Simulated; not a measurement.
## Stack of 2H-MoSSe under 2H-MoS2, upper layer turned by 180° in a perpendicular field

Aim: how the stack of 2H-MoSSe under 2H-MoS2, upper layer turned by 180° screens a field along its normal, and what the field does to its bands. A positive field points along +c.

Program: an electronic-structure code. Level of theory: plane-wave DFT, PBE-D3(BJ), built-in PAW. Results are calculated unless marked as measured.

**1. Set-up**

The cell holds 6 atoms: 1 Se, 2 Mo and 3 S. Cell: a = 3.215 Å, b = 3.215 Å, c = 50.356 Å, α = 90.0°, β = 90.0°, γ = 120.0°. Regions: layer 1: 2H-MoSSe, 3 atoms (1 Se, 1 Mo and 1 S); layer 2: 2H-MoS2, 3 atoms (2 S and 1 Mo). Vacuum lies along c.

**2. Relaxing the slab**

The starting cell is a guess, so the in-plane lattice and the atoms are relaxed first, with the slab cut off from its images along the normal.

input.yaml reads:

```yaml
crystal:
  lattice:
    - [3.215, 0.0, 0.0]
    - [-1.6075, 2.7842716732, 0.0]
    - [0.0, 0.0, 50.3556691141]
  atoms:
    - { symbol: Se, position: [0.3333333333, 0.6666666667, 0.4041253022] }
    - { symbol: Mo, position: [0.0, 0.0, 0.4400383483] }
    - { symbol: S, position: [0.3333333333, 0.6666666667, 0.4715074151] }
    - { symbol: S, position: [0.0, 0.0, 0.5310836267] }
    - { symbol: Mo, position: [0.3333333333, 0.6666666667, 0.5634791623] }
    - { symbol: S, position: [0.0, 0.0, 0.5958746978] }
  periodic: [true, true, false]
kpoints:
  mp_grid: { grid: [12, 12, 1] }
hamiltonian:
  xc: pbe
  dispersion: d3bj
scf:
  occupations: { method: fermi_dirac, width: 0.05 }
  convergence: { dr2_threshold: 1.0e-09 }
relax:
  f_tol: 0.004
  max_steps: 90
  cell: {}
output:
  write_potential: true
  write_density: true
  volumetric_format: npy
```

Launch:

```
dft run input.yaml --threads 2 --pin off --max-ram 3072MiB --backend cpu --events-out ev --progress --plain --runs-dir out
```

Numbers of over 12 decimals in the logs are rounded to 6 here.

Output:

```text
Warning: relax.cell: scf.convergence.dr2_threshold = 1e-9 eV is looser than the 1.55301476631e-10 eV advised for a relaxation that steers and ends on the stress (1e-10 eV for each atom of the cell: 6, times the square of relax.cell.stress_2d_tol = 0.05 N/m over 19.7 Å (the atoms' height at the walk's start and 5 Å past either face), 2.544e-2 GPa, over a crystal's default 0.05). What an SCF threshold leaves in a stress goes as its square root, and in the free energy as the threshold itself, and one threshold admits the most on a small cell: [figures from the program's tests cut] Set scf.convergence.dr2_threshold to 1.55301476631e-10 eV or tighter. [rest of the remark cut]
Engine: dft, x86_64-unknown-linux-gnu
Pseudopotentials: kind: paw
Pseudopotential: Se, paw, valence charge 16, recommended cutoff 420 eV (normal), Se.paw
Pseudopotential: Mo, paw, valence charge 14, recommended cutoff 420 eV (normal), Mo.paw
Pseudopotential: S, paw, valence charge 6, recommended cutoff 420 eV (normal), S.paw
Functional definition: PBE
  parameter kappa = 0.804
  parameter beta = 0.066725
  exchange = pbe_x(kappa = kappa, mu = beta*pi^2/3)
  correlation = pbe_c(beta = beta)
Crystal: 6 atoms, lattice volume = 450.755 Å³
Basis set: ecut = 420 eV, 8977 PW (Γ), exchange–correlation on 48×48×720 points (8 copies of the dense FFT grid, shifted against one another)
Bands: 38, of which v1, the nominal top of the filled ones, is band 31 counted from 1 (30 counted from 0)
Symmetry: 6 space group operations
Space group: P3m1 (ITA 156), of the structure as read, at distance tolerance 7.7e-5 Å
k-points: 19 of 144 (time reversal used)
Non-local potential: Se, projectors of the file, l = 0: 2, l = 1: 2, l = 2: 3, l = 3: 1
Non-local potential: Mo, projectors of the file, l = 0: 3, l = 1: 2, l = 2: 2, l = 3: 1
Non-local potential: S, projectors of the file, l = 0: 2, l = 1: 2, l = 2: 2
PAW form: soft (Blöchl's): semilocal exchange-correlation on the pseudo side does not see the compensation charge
PAW one-centre angular grid: Se, 590 points (default); XC on 64 Gauss nodes
PAW one-centre angular grid: Mo, 590 points (default); XC on 64 Gauss nodes
PAW one-centre angular grid: S, 110 points (default); XC on 64 Gauss nodes
Initial density: superposition of atomic densities (neutral atoms: chi_scale 0, normalization atom), corrected by the library's trained network
Initial wavefunctions: pseudopotential atomic-orbital guess
Functional: x = pbe(κ = 0.804, μ = 0.219515), c = pbe(β = 0.066725)
SCF iter   1: F=—  HF=-18094.284381 eV  |F-HF|=—  |Δ(HF+E_count)|=         —  Δρ=3.80e-3  dr2=5.16e-1  ethr=1.77e-3  ⟨swp⟩=15.3  Hψ=5024  notcnv=0
preconditioner: auto → Resta (q_TF=auto, 1.960 Å⁻¹)  ε∞=3.0  [insulator: Δε(μ)=0.859 eV  Ē_g=7.507 eV  σ=0.050 eV  W_gap=1.00  n_scr=30 (ndim 8)  ℏωp=10.5 eV  f_vac=0.733  D(μ)=0.00/eV (n_scr^D=0)  ε∞_Penn≈3.0  vacuum switching on, ρ_ref=4.1e-3 e/Å³]
SCF iter   2: F=—  HF=-18094.347385 eV  |F-HF|=—  |Δ(HF+E_count)|=   6.30e-2  Δρ=5.26e-3  dr2=1.22e0  ethr=8.32e-4  ⟨swp⟩=3.9  Hψ=1350  notcnv=0  defer=15  recentre
SCF iter   3: F=—  HF=-18094.255450 eV  |F-HF|=—  |Δ(HF+E_count)|=   9.19e-2  Δρ=1.62e-3  dr2=9.93e-3  ethr=8.32e-4  ⟨swp⟩=3.8  Hψ=1649  notcnv=0  defer=16
SCF iter   4: F=—  HF=-18094.261898 eV  |F-HF|=—  |Δ(HF+E_count)|=   6.45e-3  Δρ=8.43e-4  dr2=1.48e-2  ethr=1.60e-5  ⟨swp⟩=3.7  Hψ=1729  notcnv=0  defer=16
SCF iter   5: F=—  HF=-18094.261133 eV  |F-HF|=—  |Δ(HF+E_count)|=   7.65e-4  Δρ=1.96e-4  dr2=6.34e-4  ethr=1.60e-5  ⟨swp⟩=2.5  Hψ=943  notcnv=0  defer=16
SCF iter   6: F=—  HF=-18094.261078 eV  |F-HF|=—  |Δ(HF+E_count)|=   5.50e-5  Δρ=1.12e-4  dr2=1.16e-4  ethr=1.02e-6  ⟨swp⟩=3.3  Hψ=1395  notcnv=0  defer=16
SCF iter   7: F=—  HF=-18094.261075 eV  |F-HF|=—  |Δ(HF+E_count)|=   2.94e-6  Δρ=8.22e-5  dr2=1.07e-4  ethr=1.88e-7  ⟨swp⟩=2.9  Hψ=1438  notcnv=0  defer=16
SCF iter   8: F=—  HF=-18094.261061 eV  |F-HF|=—  |Δ(HF+E_count)|=   1.34e-5  Δρ=1.65e-5  dr2=1.71e-6  ethr=1.72e-7  ⟨swp⟩=2.4  Hψ=981  notcnv=0  defer=16
SCF iter   9: F=—  HF=-18094.260904 eV  |F-HF|=—  |Δ(HF+E_count)|=   1.57e-4  Δρ=1.16e-5  dr2=1.24e-6  ethr=2.76e-9  ⟨swp⟩=3.6  Hψ=1729  notcnv=0  defer=16
SCF iter  10: F=—  HF=-18094.260904 eV  |F-HF|=—  |Δ(HF+E_count)|=   1.89e-8  Δρ=5.51e-6  dr2=3.33e-7  ethr=2.01e-9  ⟨swp⟩=3.4  Hψ=1348  notcnv=0  defer=16
SCF iter  11: F=—  HF=-18094.260904 eV  |F-HF|=—  |Δ(HF+E_count)|=  8.11e-10  Δρ=1.66e-6  dr2=1.42e-8  ethr=5.38e-10  ⟨swp⟩=2.9  Hψ=1387  notcnv=0  defer=16
SCF iter  12: F=—  HF=-18094.260904 eV  |F-HF|=—  |Δ(HF+E_count)|=   1.93e-8  Δρ=5.50e-7  dr2=3.53e-9  ethr=2.29e-11  ⟨swp⟩=3.2  Hψ=1454  notcnv=0  defer=16
SCF iter  13: F=-18094.260904 eV  HF=-18094.260904 eV  |F-HF|=1.80e-9  |Δ(HF+E_count)|=   1.06e-9  Δρ=1.68e-7  dr2=2.09e-10  ethr=1.61e-12  ⟨swp⟩=12.0  Hψ=5687  notcnv=0
SCF 1 converged in 13 iterations: F = -18094.260904 eV  dr2 = 2.09e-10
  greatest PAW one-centre occupation: 1.000 electrons in one spin orbital (limit 2), on the Se atom at site 0 (counted from 0), in its partial waves of l = 2
relax step   1: F+E_penalty+E_count = -18094.26090443 eV  Δ(F+E_penalty+E_count) = +0.000e0 eV  max|allowed force component| = 1.414e0 eV/Å  Δτ_max = 0.0000 Å  P = -8.040 N/m  Ω = 450.755 Å³  fix = [c, alpha, beta]  reactions: c -0.000 N/m  (13 SCF iters, accepted)
Crystal: 6 atoms, lattice volume = 447.090 Å³
Basis set: ecut = 420 eV, 8869 PW (Γ), exchange–correlation on 48×48×720 points (8 copies of the dense FFT grid, shifted against one another)
Initial density: handed on by an earlier stage of this run
Initial wavefunctions: those handed on with the density
iter 1 solved again at ethr=3.37e-4 eV; its pass at ethr=3.10e-3 eV (dr2=2.09e-1 eV) is discarded
SCF iter   1: F=—  HF=-18094.365690 eV  |F-HF|=—  |Δ(HF+E_count)|=         —  Δρ=5.73e-3  dr2=2.11e-1  ethr=3.37e-4  ⟨swp⟩=2.5  Hψ=5410  notcnv=0
preconditioner: auto → Resta (q_TF=auto, 1.963 Å⁻¹)  ε∞=2.7  [insulator: Δε(μ)=0.791 eV  Ē_g=7.981 eV  σ=0.050 eV  W_gap=1.00  n_scr=30 (ndim 8)  ℏωp=10.5 eV  f_vac=0.741  D(μ)=0.00/eV (n_scr^D=0)  ε∞_Penn≈2.7  vacuum switching on, ρ_ref=4.6e-3 e/Å³]
SCF iter   2: F=—  HF=-18094.348737 eV  |F-HF|=—  |Δ(HF+E_count)|=   1.70e-2  Δρ=3.70e-3  dr2=1.23e-1  ethr=3.37e-4  ⟨swp⟩=4.0  Hψ=1290  notcnv=0
SCF iter   3: F=—  HF=-18094.331426 eV  |F-HF|=—  |Δ(HF+E_count)|=   1.73e-2  Δρ=1.83e-3  dr2=1.27e-2  ethr=1.98e-4  ⟨swp⟩=3.1  Hψ=1188  notcnv=0  defer=14
SCF iter   4: F=—  HF=-18094.330822 eV  |F-HF|=—  |Δ(HF+E_count)|=   6.04e-4  Δρ=5.06e-4  dr2=2.47e-3  ethr=2.05e-5  ⟨swp⟩=2.6  Hψ=1383  notcnv=0  defer=17
[...]
SCF iter  10: F=—  HF=-18094.500144 eV  |F-HF|=—  |Δ(HF+E_count)|=   4.82e-6  Δρ=1.31e-5  dr2=1.06e-6  ethr=2.20e-8  ⟨swp⟩=3.2  Hψ=1339  notcnv=0  defer=13
SCF iter  11: F=—  HF=-18094.500018 eV  |F-HF|=—  |Δ(HF+E_count)|=   1.25e-4  Δρ=3.96e-6  dr2=1.17e-7  ethr=1.72e-9  ⟨swp⟩=3.6  Hψ=1574  notcnv=0  defer=13
SCF iter  12: F=—  HF=-18094.500018 eV  |F-HF|=—  |Δ(HF+E_count)|=   7.78e-8  Δρ=2.30e-6  dr2=1.30e-7  ethr=1.89e-10  ⟨swp⟩=3.2  Hψ=1452  notcnv=0  defer=13
SCF iter  13: F=—  HF=-18094.500018 eV  |F-HF|=—  |Δ(HF+E_count)|=   8.40e-9  Δρ=8.65e-7  dr2=2.09e-9  ethr=1.89e-10  ⟨swp⟩=2.3  Hψ=909  notcnv=0  defer=13
SCF iter  14: F=—  HF=-18094.500018 eV  |F-HF|=—  |Δ(HF+E_count)|=   6.52e-9  Δρ=3.77e-7  dr2=2.52e-9  ethr=1.61e-12  ⟨swp⟩=12.9  Hψ=6029  notcnv=0
SCF iter  15: F=-18094.500018 eV  HF=-18094.500018 eV  |F-HF|=4.55e-10  |Δ(HF+E_count)|=  1.82e-11  Δρ=2.13e-7  dr2=6.72e-10  ethr=1.61e-12  ⟨swp⟩=8.8  Hψ=4997  notcnv=0
SCF 3 converged in 15 iterations: F = -18094.500018 eV  dr2 = 6.72e-10
relax step   3: F+E_penalty+E_count = -18094.50001821 eV  Δ(F+E_penalty+E_count) = -1.695e-1 eV  max|allowed force component| = 1.997e-1 eV/Å  Δτ_max = 0.1907 Å  P = -0.191 N/m  Ω = 440.792 Å³  energy of the carried Pulay correction = +2.700e-4 eV  fix = [c, alpha, beta]  reactions: c -0.000 N/m  (15 SCF iters, accepted)
[...]
relax step   4: F+E_penalty+E_count = -18094.50184677 eV  Δ(F+E_penalty+E_count) = -1.829e-3 eV  max|allowed force component| = 7.338e-2 eV/Å  Δτ_max = 0.1175 Å  P = -0.234 N/m  Ω = 441.772 Å³  energy of the carried Pulay correction = +2.431e-4 eV  fix = [c, alpha, beta]  reactions: c -0.000 N/m  (15 SCF iters, accepted)
[...]
relax step   5: F+E_penalty+E_count = -18094.50576235 eV  Δ(F+E_penalty+E_count) = -3.916e-3 eV  max|allowed force component| = 9.450e-3 eV/Å  Δτ_max = 0.0525 Å  P = -0.003 N/m  Ω = 441.660 Å³  energy of the carried Pulay correction = +2.462e-4 eV  fix = [c, alpha, beta]  reactions: c -0.000 N/m  (13 SCF iters, accepted)
[...]
relax step   6: F+E_penalty+E_count = -18094.50600319 eV  Δ(F+E_penalty+E_count) = -2.408e-4 eV  max|allowed force component| = 5.597e-3 eV/Å  Δτ_max = 0.0200 Å  P = +0.002 N/m  Ω = 441.717 Å³  energy of the carried Pulay correction = +2.446e-4 eV  fix = [c, alpha, beta]  reactions: c +0.000 N/m  (13 SCF iters, accepted)
[...]
relax step   7: F+E_penalty+E_count = -18094.50601960 eV  Δ(F+E_penalty+E_count) = -1.641e-5 eV  max|allowed force component| = 3.584e-3 eV/Å  Δτ_max = 0.0036 Å  P = +0.007 N/m  Ω = 441.745 Å³  energy of the carried Pulay correction = +2.439e-4 eV  fix = [c, alpha, beta]  reactions: c +0.000 N/m  (10 SCF iters, accepted)
Initial wavefunctions: pseudopotential atomic-orbital guess (no wavefunctions were taken with the density)
iter 1 solved again at ethr=7.26e-8 eV; its pass at ethr=3.10e-3 eV (dr2=4.50e-5 eV) is discarded
SCF iter   1: F=—  HF=-18094.505814 eV  |F-HF|=—  |Δ(HF+E_count)|=         —  Δρ=1.39e-5  dr2=1.26e-7  ethr=7.26e-8  ⟨swp⟩=6.5  Hψ=8873  notcnv=0
preconditioner: auto → Resta (q_TF=auto, 1.967 Å⁻¹)  ε∞=2.8  [insulator: Δε(μ)=0.997 eV  Ē_g=7.881 eV  σ=0.050 eV  W_gap=1.00  n_scr=30 (ndim 8)  ℏωp=10.6 eV  f_vac=0.740  D(μ)=0.00/eV (n_scr^D=0)  ε∞_Penn≈2.8  vacuum switching on, ρ_ref=4.5e-3 e/Å³]
SCF iter   2: F=—  HF=-18094.505760 eV  |F-HF|=—  |Δ(HF+E_count)|=   5.35e-5  Δρ=6.78e-6  dr2=3.00e-8  ethr=2.03e-10  ⟨swp⟩=4.2  Hψ=2120  notcnv=0
SCF iter   3: F=—  HF=-18094.505761 eV  |F-HF|=—  |Δ(HF+E_count)|=   2.75e-8  Δρ=1.59e-6  dr2=3.36e-8  ethr=4.84e-11  ⟨swp⟩=3.1  Hψ=1494  notcnv=0
SCF iter   4: F=—  HF=-18094.505761 eV  |F-HF|=—  |Δ(HF+E_count)|=   1.53e-9  Δρ=7.80e-7  dr2=5.93e-9  ethr=4.84e-11  ⟨swp⟩=2.8  Hψ=1091  notcnv=0
SCF iter   5: F=-18094.505761 eV  HF=-18094.505761 eV  |F-HF|=3.46e-10  |Δ(HF+E_count)|=  2.76e-10  Δρ=2.90e-7  dr2=4.76e-10  ethr=1.61e-12  ⟨swp⟩=14.0  Hψ=6504  notcnv=0
SCF 8 converged in 5 iterations: F = -18094.505761 eV  dr2 = 4.76e-10
relax step   8: F+E_penalty+E_count = -18094.50576050 eV  Δ(F+E_penalty+E_count) = +2.591e-4 eV  max|allowed force component| = 3.626e-3 eV/Å  Δτ_max = 0.0000 Å  P = +0.009 N/m  Ω = 441.745 Å³  fix = [c, alpha, beta]  reactions: c +0.000 N/m  stress off target by 8.93e-3 N/m on what of the cell is left free  SCF on the basis re-selected at this cell (its energy is not comparable with the rows above)  (5 SCF iters)
basis re-selected at this cell: Δ(F+E_penalty+E_count) = +2.591e-4 eV, ΔP = +0.002 N/m vs the last step (what re-selecting the basis moved, of the pressure what is left beyond the Pulay correction that the steps carried, after the strain that the cell walked since its last selection, with what the two solves' SCF thresholds leave and, on support functions, any second-order correction that the steps lacked; it is no m [...]
SCF converged after 5 iterations
Free energy (F): -18094.505761 eV
Harris-Foulkes:  -18094.505761 eV  (|F-HF|=3.46e-10)
Internal energy: -18094.505758 eV  (E = F + TS)
E sigma→0 (E₀):  -18094.505759 eV
Entropy (-TS):   -0.000002 eV (-0.000 meV/atom)
Fermi energy:    -4.534512 eV
--- Per-component energies (eV) ---
  E_band       = -1662.802836
  E_kinetic    = 1325.019929
  E_local      = -348350.144718  (includes V_loc(G=0)·N_el)
  E_nonlocal   = -225.249773
  E_hartree    = 173246.131427
  E_xc         = -764.694967
  E_vxc        = -821.523949  (∫ρ·V_xc dr)
  E_paw        = -10114.334715  (= ΣΔE_a)
  E_vpaw       = -83.165496  (= ΣTr[D̂ρ^β])
  E_aug_tail   = -0.000509  (compensation charges beyond the density's cutoff)
  E_ewald      = 166791.066927
  E_disp       = -2.299360  (pairwise vdW)
  E_smearing   = -0.000002  (= −TS)
  E_closure    = 0.000000  (closes the sum)
  Σ components = -18094.505761   (vs F -18094.505761, Δ=0.00e0)
--- Forces (eV/Å), atoms counted from 1 ---
  atom   1  Se     0.00000000    -0.00000000    -0.00064305
  atom   2  Mo     0.00000000     0.00000000    -0.00135692
  atom   3  S      0.00000000    -0.00000000     0.00150894
  atom   4  S      0.00000000     0.00000000    -0.00249036
  atom   5  Mo     0.00000000     0.00000000    -0.00064321
  atom   6  S      0.00000000     0.00000000     0.00362657
  max |Σ_I F_I| component: 1.96e-6 eV/Å
--- 2D stress c σ (N/m, compression-positive) ---
        0.008932       0.000000      -0.000000
       -0.000000       0.008932      -0.000000
       -0.000000      -0.000000       0.000000
  P = ½ c Tr σ = 0.0089 N/m
--- Band table (eV; the first three rows and the last of 19) ---
  k-point 0: bands = [... 27 lower, -6.6468, -6.6468, -5.8730, -4.9858, -2.8130, -2.8130, -2.6584, -2.6584, ... 3 higher]
  k-point 1: bands = [... 27 lower, -6.7484, -6.6094, -5.8714, -5.1498, -2.9281, -2.8087, -2.7740, -2.7149, ... 3 higher]
  k-point 2: bands = [... 27 lower, -6.8116, -6.5958, -5.9844, -5.6605, -3.4419, -3.1792, -3.0034, -2.9752, ... 3 higher]
  k-point 18: bands = [... 27 lower, -7.7475, -7.6461, -5.6298, -5.5490, -3.9143, -3.7861, -3.0192, -2.3462, ... 3 higher]
  the weakly bound empty levels are not read free of the cell's end (no_gap_told)
--- Relaxed structure (7 steps of the walk, 7 accepted, 1 SCFs on fresh bases) ---
  F+E_penalty+E_count = -18094.50576050 eV   max|allowed force component| = 3.626e-3 eV/Å   (the final SCF, on the basis selected at the relaxed cell)
  cell:  # Å, volume = 441.7445 Å³
    - [3.182703, 0, 0]
    - [-1.591351, 2.756302, 0]
    - [0, 0, 50.3556691141]
  atoms:
    - { symbol: Se, position: [0.333333, 0.666667, 0.407664] }
    - { symbol: Mo, position: [2.6978357054746108e-18, -3.5798753915387813e-17, 0.441844] }
    - { symbol: S, position: [0.333333, 0.666667, 0.472482] }
    - { symbol: S, position: [-9.13828072645089e-19, -3.741684601520584e-17, 0.530472] }
    - { symbol: Mo, position: [0.333333, 0.666667, 0.561363] }
    - { symbol: S, position: [-5.364731370734722e-18, -3.9410932925323035e-17, 0.592284] }
```

Run time: 7 min. Hardware: 2 threads of Intel Xeon at 2.50GHz (Skylake/Cascade Lake), shared host; peak memory 0.81 GiB.

Step by step:

```csv
step,energy less that of the first step (eV),largest force component (eV/Å),volume (Å³)
1,0.0000,1.4137,450.76
2,-0.0696,2.0072,447.09
3,-0.2391,0.1997,440.79
4,-0.2409,0.0734,441.77
5,-0.2449,0.0095,441.66
6,-0.2451,0.0056,441.72
7,-0.2451,0.0036,441.74
8*,-0.2449,0.0036,441.74
```

Relaxation steps marked * repeat the geometry before them on a plane-wave basis chosen anew for their cell, so energy and pressure can jump there.

The run keeps the 6 symmetry operations that it works with, so distortions that break them were not tested.

```csv
cell as run,before,after,change
a (Å),3.215,3.183,-1.0 %
b (Å),3.215,3.183,-1.0 %
```

The atoms that moved most (Å, along periodic axes as changes of fractional coordinates times the final cell, across vacuum about the mean position):

```csv
atom,dx,dy,dz,length
S6,0.000,0.000,-0.181,0.181
Se1,0.000,0.000,0.178,0.178
Mo5,0.000,0.000,-0.107,0.107
Mo2,0.000,0.000,0.091,0.091
S3,0.000,0.000,0.049,0.049
S4,0.000,0.000,-0.031,0.031
```

The relaxed structure:

```cif
data_structure
_symmetry_space_group_name_H-M 'P 1'
_symmetry_Int_Tables_number 1
_cell_length_a 3.1827
_cell_length_b 3.1827
_cell_length_c 50.3557
_cell_angle_alpha 90.000
_cell_angle_beta 90.000
_cell_angle_gamma 120.000
_cell_volume 441.74
loop_
_atom_site_label
_atom_site_type_symbol
_atom_site_fract_x
_atom_site_fract_y
_atom_site_fract_z
_atom_site_occupancy
Se1 Se 0.33333 0.66667 0.40766 1
Mo2 Mo 0.00000 0.00000 0.44184 1
S3 S 0.33333 0.66667 0.47248 1
S4 S 0.00000 0.00000 0.53047 1
Mo5 Mo 0.33333 0.66667 0.56136 1
S6 S 0.00000 0.00000 0.59228 1
```

The lattice constant a goes from 3.215 to 3.183 Å.

(Part 1 of 2 ends here.)

[Logs are printed without paths, hosts, clocks, repeated set-up lines and the standing remarks that a program may print on its own settings, such as how far it seeks lower states.]

[Hosts, paths, dates, database ids (printed as entryN), source tags and the programs' standing remarks are cut or masked in the printed files.]

[Maps of the electrostatic potential energy from the program leave out the sawtooth potential of an applied field or a dipole correction, so their vacuum need not be flat; planar profiles and work functions include it.]
